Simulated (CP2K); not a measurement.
## Near-edge X-ray absorption of 2-methylpyrimidine by TDDFT

Wanted: line positions and strengths at the N K edge of 2-methylpyrimidine.

Program: CP2K 2026.2. Level of theory: linear-response TDDFT with core-valence separation, all-electron GAPW. Results are calculated unless marked as measured.

This is a report of a sequence of runs, with most program output left out.

**1. Set-up**

Bond lengths: C1–C2 1.496 Å, C2–N3 1.347 Å, N3–C4 1.346 Å, C4–C5 1.374 Å, C5–C6 1.374 Å, C2–N7 1.347 Å, C6–N7 1.346 Å, C1–H8 1.094 Å, C1–H9 1.094 Å, C1–H10 1.094 Å, C4–H11 1.086 Å, C5–H12 1.080 Å, C6–H13 1.086 Å. Angles: C1–C2–N3 117.7°, C1–C2–N7 117.7°, N3–C2–N7 124.6°, C2–C1–H8 110.6°, C2–C1–H9 110.6°, C2–C1–H10 109.7°, H8–C1–H9 108.2°, H8–C1–H10 108.8°, H9–C1–H10 108.8°, C2–N3–C4 116.4°, N3–C4–C5 123.6°, N3–C4–H11 115.2°, C5–C4–H11 121.2°, C4–C5–C6 115.5°.

**2. Geometry**

The start structure is a rough guess, built from the bonding pattern.

run.inp reads:

```
&GLOBAL
  PROJECT mol
  RUN_TYPE GEO_OPT
  PRINT_LEVEL LOW
  PREFERRED_DIAG_LIBRARY SCALAPACK
&END GLOBAL
&MOTION
  &GEO_OPT
    OPTIMIZER BFGS
    MAX_ITER 60
    MAX_FORCE 6.0E-4
    MAX_DR 6.0E-3
    RMS_DR 3.0E-3
  &END GEO_OPT
&END MOTION
&FORCE_EVAL
  &DFT
    BASIS_SET_FILE_NAME BASIS_MOLOPT_UZH
    POTENTIAL_FILE_NAME POTENTIAL_UZH
    CHARGE 0
    &MGRID
      CUTOFF 320
      REL_CUTOFF 40
    &END MGRID
    &SCF
      EPS_SCF 1.0E-6
      MAX_SCF 60
    &END SCF
    &XC
      &XC_FUNCTIONAL PBE
      &END XC_FUNCTIONAL
    &END XC
  &END DFT
  &SUBSYS
    &CELL
      ABC 13 13 13
      PERIODIC XYZ
    &END CELL
    &TOPOLOGY
      &CENTER_COORDINATES
      &END CENTER_COORDINATES
    &END TOPOLOGY
    &COORD
      C     2.212300   -0.199700    0.126100
      C     0.725700   -0.067900    0.019800
      N     0.217200    1.169600   -0.136500
      C    -1.124400    1.260800   -0.200900
      C    -1.964900    0.177700   -0.109100
      C    -1.346600   -1.038000    0.058400
      N    -0.010900   -1.190300    0.129700
      H     2.541300   -1.170900   -0.256000
      H     2.710900    0.583000   -0.453800
      H     2.516000   -0.110900    1.173100
      H    -1.514500    2.265700   -0.331800
      H    -3.039500    0.275500   -0.163100
      H    -1.922600   -1.954600    0.144200
    &END COORD
    &KIND C
      BASIS_SET TZV2P-MOLOPT-PBE-GTH-q4
      POTENTIAL GTH-PBE-q4
    &END KIND
    &KIND N
      BASIS_SET TZV2P-MOLOPT-PBE-GTH-q5
      POTENTIAL GTH-PBE-q5
    &END KIND
    &KIND H
      BASIS_SET TZV2P-MOLOPT-PBE-GTH-q1
      POTENTIAL GTH-PBE-q1
    &END KIND
  &END SUBSYS
&END FORCE_EVAL
```

On the command line:

```bash
OMP_NUM_THREADS=2 cp2k.psmp -i run.inp -o run.out
```

Wall time 4.5 min (2 threads of Arm Neoverse V1, shared host); peak memory 1.2 GiB.

The optimisation converged. Bond lengths (Å): C1–C2 1.501, C2–N3 1.350, C2–N7 1.349, N3–C4 1.342, C4–C5 1.394, C5–C6 1.394, C6–N7 1.343, C–H 1.089 to 1.101.

**3. N K edge, PBEh(45%), aug-cc-pVDZ**

One atom of each bonding pattern is excited: N3 (bonded to 2 C), counted 2 times.

run.inp reads:

```
&GLOBAL
  PROJECT mol
  RUN_TYPE ENERGY
  PRINT_LEVEL LOW
  PREFERRED_DIAG_LIBRARY SCALAPACK
&END GLOBAL
&FORCE_EVAL
  &DFT
    BASIS_SET_FILE_NAME EMSL_BASIS_SETS
    POTENTIAL_FILE_NAME POTENTIAL
    AUTO_BASIS RI_XAS MEDIUM
    CHARGE 0
    &MGRID
      CUTOFF 300
      REL_CUTOFF 50
      NGRIDS 5
    &END MGRID
    &QS
      METHOD GAPW
    &END QS
    &POISSON
      PERIODIC NONE
      PSOLVER WAVELET
    &END POISSON
    &SCF
      SCF_GUESS ATOMIC
      EPS_SCF 1.0E-07
      MAX_SCF 60
    &END SCF
    &XC
      &XC_FUNCTIONAL
        &HYB_GGA_XC_PBEH
          _BETA 0.45
        &END HYB_GGA_XC_PBEH
      &END XC_FUNCTIONAL
      &HF
        FRACTION 0.45
        &MEMORY
          MAX_MEMORY 4800
        &END MEMORY
      &END HF
    &END XC
    &XAS_TDP
      &DONOR_STATES
        DEFINE_EXCITED BY_INDEX
        ATOM_LIST 3
        STATE_TYPES 1s
        N_SEARCH 7
        LOCALIZE
      &END DONOR_STATES
      TAMM_DANCOFF T
      N_EXCITED 30
      GRID N 150 200
      &KERNEL
        RI_REGION 3
        &XC_FUNCTIONAL
          &HYB_GGA_XC_PBEH
            _BETA 0.45
          &END HYB_GGA_XC_PBEH
        &END XC_FUNCTIONAL
        &EXACT_EXCHANGE
          FRACTION 0.45
        &END EXACT_EXCHANGE
      &END KERNEL
    &END XAS_TDP
    &LOCALIZE
    &END LOCALIZE
  &END DFT
  &SUBSYS
    &CELL
      ABC 14 14 14
      PERIODIC NONE
    &END CELL
    &TOPOLOGY
      &CENTER_COORDINATES
      &END CENTER_COORDINATES
    &END TOPOLOGY
    &COORD
      C     2.214219   -0.179831    0.109537
      C     0.721889   -0.058776    0.002950
      N     0.207086    1.177653   -0.164335
      C    -1.130999    1.270831   -0.203385
      C    -1.964458    0.159992   -0.085189
      C    -1.329846   -1.072790    0.061587
      N     0.006275   -1.197007    0.107591
      H     2.546432   -1.161747   -0.244634
      H     2.709660    0.622983   -0.446896
      H     2.512330   -0.088449    1.165485
      H    -1.539615    2.276343   -0.334925
      H    -3.048861    0.250057   -0.113588
      H    -1.904113   -1.999258    0.145802
    &END COORD
    &KIND C
      BASIS_SET aug-cc-pVDZ
      POTENTIAL ALL
    &END KIND
    &KIND N
      BASIS_SET aug-cc-pVDZ
      POTENTIAL ALL
    &END KIND
    &KIND H
      BASIS_SET aug-cc-pVDZ
      POTENTIAL ALL
    &END KIND
  &END SUBSYS
&END FORCE_EVAL
```

It took 1.8 min on 2 threads; peak memory 2.6 GiB.

215 basis functions. The leading line of an atom is its first one with 35 % of the strongest within 2.5 eV of its lowest line over the strength cut. The first lines with a strength over 0.0015, states within 0.01 eV together:

| atom | energy (eV) | states | strength, one atom |
| --- | --- | --- | --- |
| N3 (bonded to 2 C), 2 alike | 394.88 | 1 | 0.0485 |
|  | 399.98 | 1 | 0.0016 |
|  | 400.70 | 1 | 0.0018 |
|  | 401.07 | 1 | 0.0021 |
|  | 401.42 | 1 | 0.0029 |
|  | 401.50 | 1 | 0.0046 |
|  | 402.26 | 1 | 0.0026 |

On this uncorrected scale the thresholds (GW2X ionisation energy less its shift, from the run below) lie at N3 400.7 eV; lines above them are discretised continuum.

Broadened with Gaussians of full width 0.5 eV, alike atoms added (oscillator strength per eV; rows of zeros left out):

| E (eV) | sum |
| --- | --- |
| 394.25 | 0.003 |
| 394.50 | 0.039 |
| 394.75 | 0.153 |
| 395.00 | 0.153 |
| 395.25 | 0.039 |
| 395.50 | 0.003 |
| 396.75 | 0.001 |
| 397.00 | 0.002 |
| 397.25 | 0.001 |
| 399.25 | 0.001 |
| 399.50 | 0.001 |
| 399.75 | 0.005 |
| 400.00 | 0.008 |
| 400.25 | 0.008 |
| 400.50 | 0.009 |
| 400.75 | 0.012 |
| 401.00 | 0.014 |
| 401.25 | 0.023 |
| 401.50 | 0.031 |
| 401.75 | 0.018 |
| 402.00 | 0.013 |
| 402.25 | 0.030 |
| 402.50 | 0.030 |
| 402.75 | 0.016 |
| 403.00 | 0.019 |
| 403.25 | 0.032 |
| 403.50 | 0.047 |
| 403.75 | 0.075 |
| 404.00 | 0.054 |
| 404.25 | 0.039 |

**4. GW2X correction, N K edge**

Changed: GW2X switched on. The orbitals of the earlier run with this functional and basis are copied in, so most of the SCF is skipped.

Changes to run.inp since step 3:

```diff
@@ -25,3 +25,3 @@
     &SCF
-      SCF_GUESS ATOMIC
+      SCF_GUESS RESTART
       EPS_SCF 1.0E-07
@@ -64,2 +64,4 @@
       &END KERNEL
+      &GW2X
+      &END GW2X
     &END XAS_TDP
```

It took 35 s on 2 threads; peak memory 2.7 GiB; 63 s of CPU time.

The closing ENERGY line (-301.754 Ha) differs from the SCF total energy (-303.350 Ha); it is printed after the GW2X step and isn't used here.

Against PBEh(45%) in aug-cc-pVDZ, the leading line moves by +4.79 eV, to 399.67 eV.

| atom | GW2X shift (eV) | core ionisation energy (eV) | leading line (eV) | term value (eV) |
| --- | --- | --- | --- | --- |
| N3 | 4.79 | 405.50 | 399.67 | 5.83 |

**5. Another basis, N K edge**

Changed: basis from aug-cc-pVDZ to 6-31G*.

Changes to run.inp since step 3:

```diff
@@ -93,3 +93,3 @@
     &KIND C
-      BASIS_SET aug-cc-pVDZ
+      BASIS_SET 6-31G*
       POTENTIAL ALL
@@ -97,3 +97,3 @@
     &KIND N
-      BASIS_SET aug-cc-pVDZ
+      BASIS_SET 6-31G*
       POTENTIAL ALL
@@ -101,3 +101,3 @@
     &KIND H
-      BASIS_SET aug-cc-pVDZ
+      BASIS_SET 6-31G*
       POTENTIAL ALL
```

Run time: 50 s. Hardware: 2 threads; peak memory 1.5 GiB.

Against PBEh(45%) in aug-cc-pVDZ, the leading line moves by -0.01 eV, to 394.87 eV. The next line of N3 over the strength cut lies 6.93 eV higher, against 5.10.

| atom | energy (eV) | states | strength, one atom |
| --- | --- | --- | --- |
| N3 (bonded to 2 C), 2 alike | 394.87 | 1 | 0.0484 |
|  | 401.80 | 1 | 0.0087 |
|  | 401.92 | 1 | 0.0016 |
|  | 402.50 | 1 | 0.0092 |

**6. The N K edge level by level**

| level | exact exchange (%) | N3 (eV) |
| --- | --- | --- |
| PBEh(45%) | 45 | 394.88 |
| PBEh(45%) + GW2X | 45 | 399.67 |

Leading lines.

**7. What came out**

```
N 1s ionisation energy, PBEh(45%) + GW2X  : N3 405.50 eV
N K edge, leading lines, PBEh(45%) + GW2X : N3 399.67 eV
```

What this shows: Lines are vertical, at one geometry, with no vibrational structure. GW2X ionisation energies and lines can be off by 1 to 2 eV either way, and a good line position may hide errors that cancel. These values hold no scalar relativity, about 0.2 eV for N 1s. Rydberg lines, and the discretised continuum above threshold, depend on the basis and the box.

[Logs are printed without paths, hosts, clocks, repeated set-up lines and the standing remarks that a program may print on its own settings, such as how far it seeks lower states.]

[Hosts, paths, dates, database ids (printed as entryN), source tags and the programs' standing remarks are cut or masked in the printed files.]
